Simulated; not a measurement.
**ZnCd3S4 (Cd on 75 % of the Zn sites, one arrangement): unfolded bands**

It takes space group Amm2 (No. 38, orthorhombic). The conventional cell has a = 4.048 Å, b = 8.096 Å, c = 11.450 Å, α = 90.00°, β = 90.00°, γ = 90.00°. Zn has 4 S at 2.35 to 2.40 Å nearest. Cd has 4 S at 2.50 to 2.55 Å nearest. Cd has 4 S at 2.49 to 2.51 Å nearest. Nearest to S lie 1 Zn at 2.35 Å and 3 Cd at 2.51 to 2.52 Å. S has 2 Zn at 2.40 Å and 2 Cd at 2.55 Å nearest. S has 4 Cd at 2.49 to 2.50 Å nearest. It derives from ZnS. Farther neighbours and most contacts between anions are not listed.

```
method                                                                                                  : DFT, LDA, plane-wave PAW, scalar-relativistic; PAW set soft_1
program                                                                                                 : unnamed code
settings of one run                                                                                     : cutoff 420 eV, 4×4×4 k-mesh, Fermi-Dirac occupations, smearing width 0.02 eV, photon energies (21.2, 40.8, 250, 1486.7, 8047.8) eV, gaussian fwhm 0.45 eV, lorentzian fwhm at zero 0.1 eV, lorentzian slope 0.08 eV per eV, sample temperature 20 K, light linear, analyser angle 10 deg from the beam (unpolarised) or the polarisation (linear), emission gaussian fwhm 0.8 eV, DOS method Gaussian, spectral half width 0.15 eV, supercell matrix ([2, 0, 0], [0, 2, 0], [0, 0, 2]), paw, PAW set soft 1
cost                                                                                                    : 2 runs, 64 s in all on 4 threads of Intel Xeon 6975P-C (Granite Rapids), shared host (the runs of this entry)
notes                                                                                                   : The structure was built from a prototype and need not be the compound’s stable phase. Spin–orbit coupling is left out, which matters for the heavy atoms here. Semilocal Kohn–Sham gaps are too small.
least gap of the main run, on its meshes and path                                                       : 0.98 eV
valence top among the solved points                                                                     : 0.00 eV, weight 0.93 at (0.00, 0.00, 0.00) of the small cell's zone
conduction bottom among the solved points                                                               : 0.98 eV, weight 0.96 at (0.00, 0.00, 0.00) of the small cell's zone
weight of the stored levels near the edges (6 eV each way at most) held by levels of under half a state : 28 %, in 12.5 levels a point
strongest listed peak within 13 eV of the zero, at 1486.7 eV                                            : 7.4 eV binding, mostly Cd 4d
strongest listed peak within 13 eV of the zero, at 21.2 eV                                              : 1.3 eV binding, mostly S 3p
Zn 3d centre of the filled part                                                                         : -6.04 eV (10.0 states an atom)
```

In ZnCd3S4 (Cd on 75 % of the Zn sites, one arrangement), 53 % of the unfolded weight of the stored levels near the edges (6 eV each way at most) lies in levels of weight 0.8 or more, which follow one band of the small cell, and 28 % in levels under 0.5; close or degenerate levels can share a band's weight without a visible splitting, and the cell has a gap of 0.98 eV. At 21.2 eV the valence spectrum has its highest listed peaks within 10.5 eV at 1.3 eV (S 3p), 4.1 eV (S 3p) and 7.5 eV (Cd 4d).

[Logs are printed without paths, hosts, clocks, repeated set-up lines and the standing remarks that a program may print on its own settings, such as how far it seeks lower states.]

[Hosts, paths, dates, database ids (printed as entryN), source tags and the programs' standing remarks are cut or masked in the printed files.]

[Maps of the electrostatic potential energy from the program leave out the sawtooth potential of an applied field or a dipole correction, so their vacuum need not be flat; work functions include it.]
